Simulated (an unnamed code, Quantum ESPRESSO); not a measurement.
# The work function of Al(111), 5 layers, one monolayer of Li on top sites, level by level, part 4 of 5

Aim: the work function of each face of Al(111), 5 layers, one monolayer of Li on top sites, and how it moves with functional, pseudopotentials and boundary condition.

Quantum ESPRESSO 7.5; plane-wave DFT, PBE, GBRV ultrasoft pseudopotentials; geometry and cross-check by the unnamed code with PAW datasets.

So far. Step 7 (Projections on atomic orbitals): The atomic orbitals miss 1.3 % of the occupied states; for empty states the projections can miss much more. Step 8 (Ground state: open boundaries by the effective …): More iterations help only where the error still falls; otherwise the mixing, the start or the set-up has to change.

### Step 9. SCF with pw.x: PBEsol, PseudoDojo norm-conserving

The geometry stays; functional or pseudopotentials change.

Level of this step: plane-wave DFT, PBEsol, PseudoDojo norm-conserving pseudopotentials (Quantum ESPRESSO 7.5).

Input file dojo-pbesol.in:

```
&control
  prefix = 'dojo-pbesol'
  outdir = './out'
  pseudo_dir = './pseudo'
  calculation = 'scf'
  tprnfor = .true.
/
&system
  ibrav = 0
  nat = 6
  ntyp = 2
  ecutwfc = 66
  ecutrho = 264
  occupations = 'smearing'
  smearing = 'mv'
  degauss = 0.02
  assume_isolated = 'esm'
  esm_bc = 'bc1'
/
&electrons
  conv_thr = 1e-07
  mixing_beta = 0.4
  electron_maxstep = 120
  mixing_mode = 'local-TF'
/
ATOMIC_SPECIES
  Al  26.9815  Al.dojo-sr-pbesol-0.4.1-standard.upf
  Li  6.9400  Li.dojo-sr-pbesol-0.4.1-standard.upf
CELL_PARAMETERS angstrom
  2.86378246382125 0.00000000000000 0.00000000000000
  1.43189123191063 2.48010836458159 0.00000000000000
  0.00000000000000 0.00000000000000 28.35307436090000
ATOMIC_POSITIONS crystal
  Al  0.666666666667 0.666666666667 -0.212903758351
  Al  0.000000000000 0.000000000000 -0.130434091751
  Al  0.333333333333 0.333333333333 -0.047964425051
  Al  0.666666666667 0.666666666667 0.033700623600
  Al  0.000000000000 -0.000000000000 0.115700898916
  Li  0.000000000000 -0.000000000000 0.212903758351
K_POINTS automatic
  12 12 1 0 0 0
```

Launch:

```console
$ OMP_NUM_THREADS=1 mpirun -n 2 pw.x -nk 2 -in dojo-pbesol.in > dojo-pbesol.out
```

What it wrote:

```text
[banner, memory and clock lines left out]
Program PWSCF v.7.5 starts
[citation notice left out]

[...]
Message from routine setup:
[...]
bravais-lattice index     =            0
     lattice parameter (alat)  =       5.4118  a.u.
     unit-cell volume          =    1358.9624 (a.u.)^3
     number of atoms/cell      =            6
     number of atomic types    =            2
     number of electrons       =        18.00
     number of Kohn-Sham states=           13
     kinetic-energy cutoff     =      66.0000  Ry
     charge density cutoff     =     264.0000  Ry
     scf convergence threshold =      1.0E-07
     mixing beta               =       0.4000
     number of iterations used =            8  local-TF  mixing
     Exchange-correlation= PBESOL
                           (   1   4  10   8   0   0   0)

     Effective Screening Medium Method
     Boundary Conditions: Vacuum-Slab-Vacuum
     total charge in unit cell        =   0.0000
     grid points for fit at edges     =        4

[...]
PseudoPot. # 1 for Al read from file:
     ./pseudo/Al.dojo-sr-pbesol-0.4.1-standard.upf
     Pseudo is Norm-conserving + core correction, Zval =  3.0
     Generated using ONCVPSP code by D. R. Hamann
     Using radial grid of 1876 points,  6 beta functions with:
                l(1) =   0
                l(2) =   0
                l(3) =   1
                l(4) =   1
                l(5) =   2
                l(6) =   2

     PseudoPot. # 2 for Li read from file:
     ./pseudo/Li.dojo-sr-pbesol-0.4.1-standard.upf
     Pseudo is Norm-conserving, Zval =  3.0
     Generated using ONCVPSP code by D. R. Hamann
     Using radial grid of 1944 points,  4 beta functions with:
                l(1) =   0
                l(2) =   0
                l(3) =   1
                l(4) =   1

     atomic species   valence    mass     pseudopotential
     Al                3.00    26.98150     Al( 1.00)
     Li                3.00     6.94000     Li( 1.00)

      6 Sym. Ops. (no inversion) found

[...]
number of k points=    19  Marzari-Vanderbilt smearing, width (Ry)=  0.0200
[...]
Dense  grid:    97969 G-vectors     FFT dimensions: (  27,  27, 288)

     Initial potential from superposition of free atoms

     starting charge      17.9836, renormalised to      18.0000

     negative rho (up, down):  9.875E-06 0.000E+00
     Starting wfcs are   22 randomized atomic wfcs

     Self-consistent Calculation

     iteration #  1     ecut=    66.00 Ry     beta= 0.40
     Davidson diagonalization with overlap
     ethr =  1.00E-02,  avg # of iterations =  5.0

     total energy              =     -37.19833015 Ry
     estimated scf accuracy    <       0.41558682 Ry

     iteration #  2     ecut=    66.00 Ry     beta= 0.40
[...]
total energy              =     -37.33396264 Ry
     estimated scf accuracy    <       0.26212444 Ry

     iteration #  3     ecut=    66.00 Ry     beta= 0.40
[...]
total energy              =     -37.36134874 Ry
     estimated scf accuracy    <       0.03808179 Ry

     iteration #  4     ecut=    66.00 Ry     beta= 0.40
[...]
c_bands:  2 eigenvalues not converged
     c_bands:  1 eigenvalues not converged
     c_bands:  1 eigenvalues not converged
     c_bands:  2 eigenvalues not converged
     c_bands:  1 eigenvalues not converged
[...]
total energy              =     -37.43464417 Ry
     estimated scf accuracy    <       0.08765415 Ry

     iteration #  5     ecut=    66.00 Ry     beta= 0.40
[...]
c_bands:  2 eigenvalues not converged
     c_bands:  1 eigenvalues not converged
[...]
total energy              =     -37.43044669 Ry
     estimated scf accuracy    <       0.07607692 Ry

     iteration #  6     ecut=    66.00 Ry     beta= 0.40
[...]
total energy              =     -37.43293051 Ry
     estimated scf accuracy    <       0.01152110 Ry

[...]
iteration # 43     ecut=    66.00 Ry     beta= 0.40
[...]
negative rho (up, down):  3.154E-06 0.000E+00

[...]
total energy              =     -37.43863225 Ry
     estimated scf accuracy    <       0.00000019 Ry

     iteration # 44     ecut=    66.00 Ry     beta= 0.40
[...]
negative rho (up, down):  1.899E-06 0.000E+00

[...]
total energy              =     -37.43862963 Ry
     estimated scf accuracy    <       0.00000011 Ry

     iteration # 45     ecut=    66.00 Ry     beta= 0.40
[...]
total energy              =     -37.43863132 Ry
     estimated scf accuracy    <       0.00000017 Ry

     iteration # 46     ecut=    66.00 Ry     beta= 0.40
[...]
End of self-consistent calculation

          k = 0.0000 0.0000 0.0000 ( 12145 PWs)   bands (ev):

   -50.3930 -14.9100 -14.2279 -13.1309 -11.6397  -9.8099  -7.9414  -6.0373
    -4.9484  -3.2070  -1.3609  -0.4523   0.3167

          k = 0.0000 0.0962 0.0000 ( 12186 PWs)   bands (ev):

   -50.3913 -14.7433 -14.0618 -12.9659 -11.4760  -9.6476  -7.7882  -5.9001
    -4.8005  -3.0528  -1.2154  -0.2911   0.4747

[...]
the Fermi energy is    -4.0206 ev

!    total energy              =     -37.43862953 Ry
     estimated scf accuracy    <          5.9E-09 Ry
     smearing contrib. (-TS)   =      -0.00038455 Ry
     internal energy E=F+TS    =     -37.43824498 Ry

     The total energy is F=E-TS. E is the sum of the following terms:
     one-electron contribution =    1448.44445024 Ry
     hartree contribution      =    -725.25504747 Ry
     xc contribution           =     -13.91028870 Ry
     ewald contribution        =    -746.71735905 Ry

     convergence has been achieved in  46 iterations

     Forces acting on atoms (cartesian axes, Ry/au):

     atom    1 type  1   force =     0.00000000    0.00000000    0.00254330
     atom    2 type  1   force =     0.00000000    0.00000000    0.00297594
     atom    3 type  1   force =     0.00000000    0.00000000   -0.00301250
     atom    4 type  1   force =     0.00000000    0.00000000   -0.00022290
     atom    5 type  1   force =     0.00000000    0.00000000   -0.00168022
     atom    6 type  2   force =    -0.00000000   -0.00000000   -0.00057739

     Total force =     0.005254     Total SCF correction =     0.000101

[...]
```

This step gave:

```
free energy                                                    : -509.3785 eV
Fermi energy                                                   : -4.021 eV
vacuum line at the lower end of the cell, over the Fermi level : 4.114 eV
vacuum line at the upper end of the cell, over the Fermi level : 3.927 eV
```

The potential energy, planar mean oscillates, so the rows of the table below give means over windows of 2.37 Å about each position, cut where the curve ends. Its maxima inside the range that stand out by 2 % of the span (Å: eV): -4.8: -0.463, -2.6: -0.431, -0.2: -0.560, 2.2: -0.536, 4.8: 2.08. Its minima: -6.0: -17.8, -3.7: -17.8, -1.4: -17.9, 1.0: -17.8, 3.2: -17.9, 6.0: -5.13.

Electrostatic potential energy of an electron; zero at the Fermi level. Table of potential energy, planar mean by z; means over each step:

z (Å), potential energy, planar mean (eV) and a bar from the least value:
```
   -12.99        4.1 ##############################
   -10.62        4.1 ##############################
    -8.26        3.4 ############################
    -5.89       -7.5 
    -3.52       -7.5 
    -1.15       -7.6 
     1.22       -7.6 
     3.59       -7.0 ##
     5.96       -1.3 ################
     8.33        3.4 ############################
    10.70        3.9 ##############################
    13.07        3.9 ##############################
```

The vacuum levels are read from the outermost 0.7 Å of the cell on either side.

### Step 10. SCF with pw.x: Wu-Cohen, GBRV ultrasoft

Level of this step: plane-wave DFT, Wu-Cohen, GBRV ultrasoft pseudopotentials made under PBE (Quantum ESPRESSO 7.5). input_dft overrides the functional of the files.

gbrv-wc.in is the input of step 9 with these lines changed:

```diff
@@ -1,3 +1,3 @@
 &control
-  prefix = 'dojo-pbesol'
+  prefix = 'gbrv-wc'
   outdir = './out'
@@ -11,4 +11,5 @@
   ntyp = 2
-  ecutwfc = 66
-  ecutrho = 264
+  ecutwfc = 40
+  ecutrho = 200
+  input_dft = 'wc'
   occupations = 'smearing'
@@ -26,4 +27,4 @@
 ATOMIC_SPECIES
-  Al  26.9815  Al.dojo-sr-pbesol-0.4.1-standard.upf
-  Li  6.9400  Li.dojo-sr-pbesol-0.4.1-standard.upf
+  Al  26.9815  al_pbe_v1.uspp.F.UPF
+  Li  6.9400  li_pbe_v1.4.uspp.F.UPF
 CELL_PARAMETERS angstrom
```

Launch:

```console
$ OMP_NUM_THREADS=1 mpirun -n 2 pw.x -nk 2 -in gbrv-wc.in > gbrv-wc.out
```

What it wrote:

```text
[banner, memory and clock lines left out]
Program PWSCF v.7.5 starts

          URL

     IMPORTANT: XC functional enforced from input :
     Exchange-correlation= WC
                           (   1   4  11   4   0   0   0)
     Any further DFT definition will be discarded
     Please, verify this is what you really want

     Message from routine setup:
     using ibrav=0 with symmetry is DISCOURAGED, use correct ibrav instead

     G-vector sticks info

     bravais-lattice index     =            0
     lattice parameter (alat)  =       5.4118  a.u.
     unit-cell volume          =    1358.9624 (a.u.)^3
     number of atoms/cell      =            6
     number of atomic types    =            2
     number of electrons       =        18.00
     number of Kohn-Sham states=           13
     kinetic-energy cutoff     =      40.0000  Ry
     charge density cutoff     =     200.0000  Ry
     scf convergence threshold =      1.0E-07
     mixing beta               =       0.4000
     number of iterations used =            8  local-TF  mixing
     Exchange-correlation= WC
                           (   1   4  11   4   0   0   0)

     Effective Screening Medium Method
     Boundary Conditions: Vacuum-Slab-Vacuum
     total charge in unit cell        =   0.0000
     grid points for fit at edges     =        4

     celldm(1)=   5.411765  celldm(2)=   0.000000  celldm(3)=   0.000000
     celldm(4)=   0.000000  celldm(5)=   0.000000  celldm(6)=   0.000000

     crystal axes: (cart. coord. in units of alat)
               a(1) = (   1.000000   0.000000   0.000000 )
               a(2) = (   0.500000   0.866025   0.000000 )
               a(3) = (   0.000000   0.000000   9.900568 )

     reciprocal axes: (cart. coord. in units 2 pi/alat)
               b(1) = (  1.000000 -0.577350  0.000000 )
               b(2) = (  0.000000  1.154701  0.000000 )
               b(3) = (  0.000000  0.000000  0.101004 )

     PseudoPot. # 1 for Al read from file:
     ./pseudo/al_pbe_v1.uspp.F.UPF
     Pseudo is Ultrasoft + core correction, Zval =  3.0
     Generated by new atomic code, or converted to UPF format
     Using radial grid of  893 points,  3 beta functions with:
                l(1) =   0
                l(2) =   1
                l(3) =   2
     Q(r) pseudized with  8 coefficients,  rinner =    0.900   0.900   0.900
                                                       0.900   0.900

     PseudoPot. # 2 for Li read from file:
     ./pseudo/li_pbe_v1.4.uspp.F.UPF
     Pseudo is Ultrasoft, Zval =  3.0
     Generated by new atomic code, or converted to UPF format
     Using radial grid of  751 points,  5 beta functions with:
                l(1) =   0
                l(2) =   0
                l(3) =   0
                l(4) =   1
                l(5) =   1
     Q(r) pseudized with 10 coefficients,  rinner =    1.150   1.150   1.150

[...]
Davidson diagonalization with overlap
     ethr =  3.64E-03,  avg # of iterations =  2.4

     negative rho (up, down):  1.015E-01 0.000E+00

     total energy              =     -47.87751070 Ry
     estimated scf accuracy    <       4.81406959 Ry

     iteration #112     ecut=    40.00 Ry     beta= 0.40
     Davidson diagonalization with overlap
     ethr =  3.64E-03,  avg # of iterations =  1.0

     negative rho (up, down):  9.355E-02 0.000E+00

     total energy              =     -48.00403407 Ry
     estimated scf accuracy    <       1.00697205 Ry

     iteration #113     ecut=    40.00 Ry     beta= 0.40
     Davidson diagonalization with overlap
     ethr =  3.64E-03,  avg # of iterations =  1.0

     negative rho (up, down):  1.297E-01 0.000E+00

     total energy              =     -48.23436301 Ry
     estimated scf accuracy    <       1.11888637 Ry

     iteration #114     ecut=    40.00 Ry     beta= 0.40
     Davidson diagonalization with overlap
     ethr =  3.64E-03,  avg # of iterations =  2.0

     negative rho (up, down):  1.601E-01 0.000E+00

     total energy              =     -48.23313926 Ry
     estimated scf accuracy    <       1.01861798 Ry

     iteration #115     ecut=    40.00 Ry     beta= 0.40
     Davidson diagonalization with overlap
     ethr =  3.64E-03,  avg # of iterations =  1.6

     negative rho (up, down):  1.459E-01 0.000E+00

     total energy              =     -48.39902048 Ry
     estimated scf accuracy    <       0.79273090 Ry

     iteration #116     ecut=    40.00 Ry     beta= 0.40
     Davidson diagonalization with overlap
     ethr =  3.64E-03,  avg # of iterations =  1.5

     negative rho (up, down):  1.913E-01 0.000E+00

     total energy              =     -48.64738729 Ry
     estimated scf accuracy    <       1.30487652 Ry

     iteration #117     ecut=    40.00 Ry     beta= 0.40
     Davidson diagonalization with overlap
     ethr =  3.64E-03,  avg # of iterations =  1.3

     negative rho (up, down):  1.725E-01 0.000E+00

     total energy              =     -48.57067798 Ry
     estimated scf accuracy    <       1.31914804 Ry

     iteration #118     ecut=    40.00 Ry     beta= 0.40
     Davidson diagonalization with overlap
     ethr =  3.64E-03,  avg # of iterations =  1.6

     negative rho (up, down):  1.893E-01 0.000E+00

     total energy              =     -48.54220874 Ry
     estimated scf accuracy    <       1.83133316 Ry

     iteration #119     ecut=    40.00 Ry     beta= 0.40
     Davidson diagonalization with overlap
     ethr =  3.64E-03,  avg # of iterations =  1.1

     negative rho (up, down):  1.852E-01 0.000E+00

     total energy              =     -48.51054260 Ry
     estimated scf accuracy    <       1.74233138 Ry

     iteration #120     ecut=    40.00 Ry     beta= 0.40
     Davidson diagonalization with overlap
     ethr =  3.64E-03,  avg # of iterations =  1.0

     negative rho (up, down):  1.980E-01 0.000E+00

     total energy              =     -48.38069775 Ry
     estimated scf accuracy    <       1.92771240 Ry

     End of self-consistent calculation

     convergence NOT achieved after 120 iterations: stopping

     XML data file, charge density

Note: The following floating-point exceptions are signalling: IEEE_DIVIDE_BY_ZERO IEEE_UNDERFLOW_FLAG IEEE_DENORMAL
Note: The following floating-point exceptions are signalling: IEEE_DIVIDE_BY_ZERO IEEE_UNDERFLOW_FLAG IEEE_DENORMAL
```

The run ended without convergence. The estimated SCF accuracy went from 627 Ry in the first cycle kept to 0.655 Ry at best and 1.93 Ry in the last.

More iterations help only where the error still falls; otherwise the mixing, the start or the set-up has to change.

(Continued in part 5 of 5.)

[Logs are printed without paths, hosts, clocks, repeated set-up lines and the standing remarks that a program may print on its own settings, such as how far it seeks lower states.]

[Hosts, paths, dates, database ids (printed as entryN), source tags and the programs' standing remarks are cut or masked in the printed files.]

[Maps of the electrostatic potential energy from the unnamed code leave out the sawtooth potential of an applied field or a dipole correction, so their vacuum need not be flat; planar profiles and work functions include it.]
